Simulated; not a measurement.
# Twisted Zr2CO2 MXene alternating trilayer, 21.79° (105 atoms): cost and accuracy of settings

One fixed geometry of twisted Zr2CO2 MXene alternating trilayer, 21.79° (105 atoms) is solved on a ladder of settings. A setting counts as converged where the r.m.s. difference of forces stays under 1 % of the r.m.s. force.

Method: Kohn-Sham DFT, PBE+D3(BJ), PAW (set soft_2), plane waves.

This is a report of a sequence of runs, with most program output left out.

## (1) Starting point

The cell holds 105 atoms: 21 C, 42 Zr and 42 O. Cell: a = 8.757 Å, b = 8.757 Å, c = 31.490 Å, α = 90.0°, β = 90.0°, γ = 120.0°. It derives from Zr2CO2 (Zr2CO2 MXene). Zr2CO2 MXene (a = 3.31 Å) under Zr2CO2 MXene (a = 3.31 Å), alternating trilayer, commensurate cell of 7 unit cells a layer, twist 21.79 deg; facing planes 2.88, 2.81 Å apart; 12 Å of vacuum; layers as built, displaced by a Gaussian of 0.01 Å. Regions: layer 1, 35 atoms (7 C, 14 Zr and 14 O); layer 2, 35 atoms (7 C, 14 Zr and 14 O); layer 3, 35 atoms (7 C, 14 Zr and 14 O). Vacuum lies along c.

Before any run, some limits are plain. Beside vacuum, support functions can miss their usual error bounds without a warning.

## (2) Plane-wave single point

This run is the reference for what follows, at a cutoff of 420 eV.

Contents of input.yaml:

```yaml
crystal:
  lattice:
    - [8.7574, 0.0, 0.0]
    - [-4.3787, 7.58413, 0.0]
    - [0.0, 0.0, 31.49]
  atoms:
    - { symbol: C, position: [0.00243, 0.00203, 0.26358] }
    - { symbol: Zr, position: [0.19067, 0.23795, 0.30723] }
    - { symbol: Zr, position: [0.23901, 0.04589, 0.22003] }
    - { symbol: O, position: [0.23767, 0.04808, 0.33654] }
    - { symbol: O, position: [0.18989, 0.23845, 0.1908] }
    - { symbol: C, position: [0.14328, 0.43082, 0.26311] }
    - { symbol: Zr, position: [0.33617, 0.66915, 0.30669] }
    - { symbol: Zr, position: [0.38124, 0.47694, 0.22023] }
    - { symbol: O, position: [0.38038, 0.47656, 0.33703] }
    - { symbol: O, position: [0.33614, 0.66702, 0.19015] }
    - { symbol: C, position: [0.2839, 0.85571, 0.26396] }
    - { symbol: Zr, position: [0.47342, 0.09389, 0.30735] }
    - { symbol: Zr, position: [0.52552, 0.90652, 0.22032] }
    - { symbol: O, position: [0.52453, 0.90575, 0.33663] }
    - { symbol: O, position: [0.47542, 0.09577, 0.1907] }
    - { symbol: C, position: [0.42715, 0.28788, 0.26299] }
    - { symbol: Zr, position: [0.61772, 0.52111, 0.3069] }
    - { symbol: Zr, position: [0.6677, 0.33418, 0.22002] }
    - { symbol: O, position: [0.66599, 0.33427, 0.3367] }
    - { symbol: O, position: [0.6193, 0.52615, 0.18973] }
    - { symbol: C, position: [0.57041, 0.71624, 0.26329] }
    - { symbol: Zr, position: [0.76124, 0.95328, 0.30758] }
    - { symbol: Zr, position: [0.81038, 0.76236, 0.21978] }
    - { symbol: O, position: [0.81131, 0.76484, 0.33631] }
    - { symbol: O, position: [0.76328, 0.95275, 0.19024] }
    - { symbol: C, position: [0.71172, 0.14182, 0.26405] }
    - { symbol: Zr, position: [0.90352, 0.37924, 0.30737] }
    - { symbol: Zr, position: [0.95235, 0.19145, 0.21979] }
    - { symbol: O, position: [0.95133, 0.19102, 0.33593] }
    - { symbol: O, position: [0.90499, 0.38033, 0.19053] }
    - { symbol: C, position: [0.85577, 0.57076, 0.26424] }
    - { symbol: Zr, position: [0.04749, 0.80711, 0.30747] }
    - { symbol: Zr, position: [0.09628, 0.6202, 0.22033] }
    - { symbol: O, position: [0.0951, 0.62063, 0.33683] }
    - { symbol: O, position: [0.04845, 0.81056, 0.19061] }
    - { symbol: C, position: [0.80003, 0.04067, 0.50152] }
    - { symbol: Zr, position: [0.03805, 0.23344, 0.54463] }
    - { symbol: Zr, position: [0.98756, 0.99283, 0.45747] }
    - { symbol: O, position: [0.98974, 0.99439, 0.5739] }
    - { symbol: O, position: [0.03819, 0.23254, 0.42782] }
    - { symbol: C, position: [0.65618, 0.32679, 0.50075] }
    - { symbol: Zr, position: [0.89555, 0.51701, 0.5449] }
    - { symbol: Zr, position: [0.84898, 0.27935, 0.45766] }
    - { symbol: O, position: [0.84601, 0.27901, 0.5748] }
    - { symbol: O, position: [0.89562, 0.5188, 0.42828] }
    - { symbol: C, position: [0.94309, 0.75463, 0.50124] }
    - { symbol: Zr, position: [0.18056, 0.94594, 0.54422] }
    - { symbol: Zr, position: [0.13477, 0.70917, 0.45784] }
    - { symbol: O, position: [0.13651, 0.70976, 0.57422] }
    - { symbol: O, position: [0.17885, 0.9431, 0.42801] }
    - { symbol: C, position: [0.229, 0.1833, 0.50124] }
    - { symbol: Zr, position: [0.46652, 0.37396, 0.54403] }
    - { symbol: Zr, position: [0.41565, 0.1343, 0.45752] }
    - { symbol: O, position: [0.41683, 0.1336, 0.5741] }
    - { symbol: O, position: [0.46518, 0.37315, 0.42797] }
    - { symbol: C, position: [0.08323, 0.46815, 0.50124] }
    - { symbol: Zr, position: [0.322, 0.66185, 0.5443] }
    - { symbol: Zr, position: [0.27485, 0.4218, 0.45726] }
    - { symbol: O, position: [0.27845, 0.42344, 0.57449] }
    - { symbol: O, position: [0.32132, 0.65983, 0.42815] }
    - { symbol: C, position: [0.37154, 0.89775, 0.50121] }
    - { symbol: Zr, position: [0.60948, 0.08671, 0.54482] }
    - { symbol: Zr, position: [0.56099, 0.85034, 0.45783] }
    - { symbol: O, position: [0.56028, 0.84773, 0.57412] }
    - { symbol: O, position: [0.60929, 0.08706, 0.42806] }
    - { symbol: C, position: [0.51538, 0.61353, 0.50081] }
    - { symbol: Zr, position: [0.75235, 0.80055, 0.54413] }
    - { symbol: Zr, position: [0.70579, 0.56491, 0.45805] }
    - { symbol: O, position: [0.70533, 0.56372, 0.5744] }
    - { symbol: O, position: [0.75125, 0.80292, 0.42777] }
    - { symbol: C, position: [0.00192, 0.0008, 0.73628] }
    - { symbol: Zr, position: [0.18852, 0.23731, 0.7797] }
    - { symbol: Zr, position: [0.23938, 0.04842, 0.69305] }
    - { symbol: O, position: [0.23888, 0.04797, 0.80975] }
    - { symbol: O, position: [0.18915, 0.23744, 0.66321] }
    - { symbol: C, position: [0.14205, 0.42821, 0.73561] }
    - { symbol: Zr, position: [0.33428, 0.66756, 0.7799] }
    - { symbol: Zr, position: [0.38059, 0.47679, 0.69255] }
    [... 21 atom lines left out ...]
    - { symbol: O, position: [0.90427, 0.38148, 0.66374] }
    - { symbol: C, position: [0.85953, 0.57138, 0.73677] }
    - { symbol: Zr, position: [0.04624, 0.80932, 0.78014] }
    - { symbol: Zr, position: [0.09573, 0.61811, 0.69297] }
    - { symbol: O, position: [0.09531, 0.61879, 0.81012] }
    - { symbol: O, position: [0.04786, 0.80921, 0.66348] }
kpoints:
  mp_grid: { grid: [3, 3, 1] }
hamiltonian:
  xc: pbe
  dispersion: d3bj
scf:
  occupations: { method: gaussian, width: 0.025 }
output:
  forces: true
  populations: true
  dos:
    method: { smearing: { sigma: 0.08 } }
    de: 0.1
    projected:
      site_lists:
        C: [C]
        O: [O]
        Zr: [Zr]
        layer_1: [0, 1, 2, 3, 4, 5, 6, 7, 8, 9, 10, 11, 12, 13, 14, 15, 16, 17, 18, 19, 20, 21, 22, 23, 24, 25, 26, 27, 28, 29, 30, 31, 32, 33, 34]
        layer_2: [35, 36, 37, 38, 39, 40, 41, 42, 43, 44, 45, 46, 47, 48, 49, 50, 51, 52, 53, 54, 55, 56, 57, 58, 59, 60, 61, 62, 63, 64, 65, 66, 67, 68, 69]
        layer_3: [70, 71, 72, 73, 74, 75, 76, 77, 78, 79, 80, 81, 82, 83, 84, 85, 86, 87, 88, 89, 90, 91, 92, 93, 94, 95, 96, 97, 98, 99, 100, 101, 102, 103, 104]
  eigenvalues: true
  write_density: true
  write_potential: true
  volumetric_format: npy
  elf: true
```

Command:

```bash
> dft run input.yaml --threads 4 --pin off --max-ram 8192MiB --backend cpu --events-out ev --progress --plain --runs-dir out
```

The job ended after 13 min (4 threads of Arm Neoverse V1, shared host; peak memory 6.7 GiB).

The program notes that it cut back its work space to fit the memory limit and the exchange-correlation potential is rough where the density is thin.

Read from the output:

| Property | Result |
| --- | --- |
| free energy | -204977.4600 eV |
| free energy per atom | -1952.1663 eV/atom |
| SCF cycles | 11 |
| r.m.s. force component | 0.3237 eV/Å |
| longest force | 1.154 eV/Å |
| Fermi energy | 6.508 eV |
| gap (highest filled to lowest empty level) | 1.012 eV |
| potential in mid-vacuum, over the Fermi level | 5.12 eV |
| potential 4.5 Å over the upper face | 5.123 eV |
| potential 4.5 Å under the lower face | 5.116 eV |
| spilling of the projection | 0.003956 |

The r.m.s. force component of 0.32 eV/Å sets the scale for the differences below.

## (3) Cutoff 300 eV

A lower cutoff means fewer plane waves; the question is what that does to the forces. It goes from 420 to 300 eV.

input.yaml: that of step 2 with these lines changed.

```diff
@@ -16,5 +16,5 @@
   forces: true
-  populations: true
+  populations: intrinsic
   dos:
-    method: { smearing: { sigma: 0.08 } }
+    method: { smearing: { sigma: 0.15 } }
     de: 0.1
@@ -29,5 +29,3 @@
   eigenvalues: true
-  write_density: true
-  write_potential: true
-  volumetric_format: npy
-  elf: true
+basis:
+  ecutwfc: "300 eV"
```

Elapsed: 7.5 min, on 4 threads; peak memory 6 GiB; 29 min of CPU time.

The program notes that the cutoff lies under the one recommended for these potentials.

Forces differ from the reference by 29 meV/Å r.m.s., 9.0 % of their size, far over a tolerance of 1 %; the energy by +226 meV/atom. The setting is coarser than the default on purpose.

## (4) Support functions low

With localised support functions most steps grow linearly with size, though the diagonalisation grows faster unless the density matrix is cut; this run measures error and cost at this size.

This step: Kohn-Sham DFT, PBE+D3(BJ), PAW (set soft_2), localised support functions (low).

input.yaml, the sections that differ from step 3:

```yaml
scf:
  occupations: { method: gaussian, width: 0.025 }
  eigensolver: { kind: { support_functions: { accuracy: low } } }
  mixing: { beta: 0.2 }
  max_iter: 150
output:
  forces: true
  eigenvalues: true
# crystal, kpoints, hamiltonian: as in step 3
# basis: removed
```

Run time: 8.6 min. Hardware: 4 threads; peak memory 5.8 GiB.

The program notes that the band table was not solved further than the SCF left it and it switched symmetry off.

Keys that differ from the reference: support_functions.accuracy = "low", scf.max_iter = 150 and scf.mixing.beta = 0.2.

Forces differ from the reference by 1.1 meV/Å r.m.s., 0.34 % of their size, within a tolerance of 1 %; the energy by -3.6 meV/atom. The two runs also began from different starting densities, which bears on cycles and time.

## (5) Functional revPBE+D3(BJ)

This functional strengthens the gradient correction of exchange, which tends to weaken binding against PBE. Besides, the parameters of the dispersion term change with the functional.

This step: Kohn-Sham DFT, revPBE+D3(BJ), PAW (set soft_2), plane waves.

Contents of input.yaml:

```yaml
crystal:
  lattice:
    - [8.7574, 0.0, 0.0]
    - [-4.3787, 7.58413, 0.0]
    - [0.0, 0.0, 31.49]
  atoms:
    [... the 105 atom lines of step 2 ...]
kpoints:
  mp_grid: { grid: [3, 3, 1] }
hamiltonian:
  xc: revpbe
  dispersion: d3bj
scf:
  occupations: { method: gaussian, width: 0.025 }
output:
  forces: true
  populations: intrinsic
  dos:
    method: { smearing: { sigma: 0.15 } }
    de: 0.1
    projected:
      site_lists:
        C: [C]
        O: [O]
        Zr: [Zr]
        layer_1: [0, 1, 2, 3, 4, 5, 6, 7, 8, 9, 10, 11, 12, 13, 14, 15, 16, 17, 18, 19, 20, 21, 22, 23, 24, 25, 26, 27, 28, 29, 30, 31, 32, 33, 34]
        layer_2: [35, 36, 37, 38, 39, 40, 41, 42, 43, 44, 45, 46, 47, 48, 49, 50, 51, 52, 53, 54, 55, 56, 57, 58, 59, 60, 61, 62, 63, 64, 65, 66, 67, 68, 69]
        layer_3: [70, 71, 72, 73, 74, 75, 76, 77, 78, 79, 80, 81, 82, 83, 84, 85, 86, 87, 88, 89, 90, 91, 92, 93, 94, 95, 96, 97, 98, 99, 100, 101, 102, 103, 104]
  eigenvalues: true
```

Elapsed: 12 min, on 4 threads; peak memory 6.7 GiB; 48 min of CPU time.

Forces differ from the reference by 48 meV/Å r.m.s., 15 % of their size; the gap by +0.017 eV.

## (6) Cutoff 200 eV

The basis is cut, and this run measures the price in accuracy. It goes from 420 to 200 eV.

This step: Kohn-Sham DFT, PBE+D3(BJ), PAW (set soft_2), plane waves.

input.yaml: that of step 5 with these lines changed.

```diff
@@ -10,3 +10,3 @@
 hamiltonian:
-  xc: revpbe
+  xc: pbe
   dispersion: d3bj
@@ -18,3 +18,3 @@
   dos:
-    method: { smearing: { sigma: 0.15 } }
+    method: { smearing: { sigma: 0.08 } }
     de: 0.1
@@ -29 +29,3 @@
   eigenvalues: true
+basis:
+  ecutwfc: "200 eV"
```

Elapsed: 5.9 min, on 4 threads; peak memory 4.2 GiB; 23 min of CPU time.

Forces differ from the reference by 117 meV/Å r.m.s., 36 % of their size, far over a tolerance of 1 %; the energy by +3194 meV/atom and the gap by -0.089 eV. The setting is coarser than the default on purpose.

## (7) Γ point alone

Γ alone is the cheapest sampling; it is sound only if the cell is large enough.

input.yaml: that of step 6 with these lines changed.

```diff
@@ -8,3 +8,3 @@
 kpoints:
-  mp_grid: { grid: [3, 3, 1] }
+  mp_grid: { grid: [1, 1, 1] }
 hamiltonian:
@@ -16,5 +16,5 @@
   forces: true
-  populations: intrinsic
+  populations: true
   dos:
-    method: { smearing: { sigma: 0.08 } }
+    method: { smearing: { sigma: 0.1 } }
     de: 0.1
@@ -29,3 +29 @@
   eigenvalues: true
-basis:
-  ecutwfc: "200 eV"
```

Run time: 62 s. Hardware: 4 threads; peak memory 3.1 GiB.

Forces differ from the reference by 79 meV/Å r.m.s., 24 % of their size, far over a tolerance of 1 %; the energy by -0.21 meV/atom and the gap by +0.52 eV. The setting is coarser than the default on purpose.

## (8) All settings compared

Each row is set against the plane-wave reference (Kohn-Sham DFT, PBE+D3(BJ), PAW (set soft_2), plane waves; r.m.s. force component 0.324 eV/Å). Energies are set beside the reference only for runs with its functional, potentials and electron count. Times are for 4 threads of Arm Neoverse V1, shared host. The reference's time includes the DOS, ELF and grids, which some other runs skip.

| run | Δ force, r.m.s. (meV/Å) | share of r.m.s. force (%) | Δ energy (meV/atom) | Δ gap (eV) | cycles | time | host memory (GiB) |
| --- | --- | --- | --- | --- | --- | --- | --- |
| reference | - | - | - | - | 11 | 13 min | 6.7 |
| cutoff 300 eV | 29.2 | 9.01 | 226 | -0.0036 | 11 | 7.5 min | 6.0 |
| support functions low | 1.09 | 0.337 | -3.65 | 2.0e-4 | 16 | 8.6 min | 5.8 |
| functional revPBE+D3(BJ) | 47.7 | 14.7 | - | 0.0171 | 11 | 12 min | 6.7 |
| cutoff 200 eV | 117 | 36.1 | 3194 | -0.0893 | 13 | 5.9 min | 4.2 |
| Γ point alone | 79.3 | 24.5 | -0.209 | 0.523 | 11 | 62 s | 3.1 |

(Continued in part 2 of 2.)

[Logs are printed without paths, hosts, clocks, repeated set-up lines and the standing remarks that a program may print on its own settings, such as how far it seeks lower states.]

[Hosts, paths, dates, database ids (printed as entryN), source tags and the programs' standing remarks are cut or masked in the printed files.]
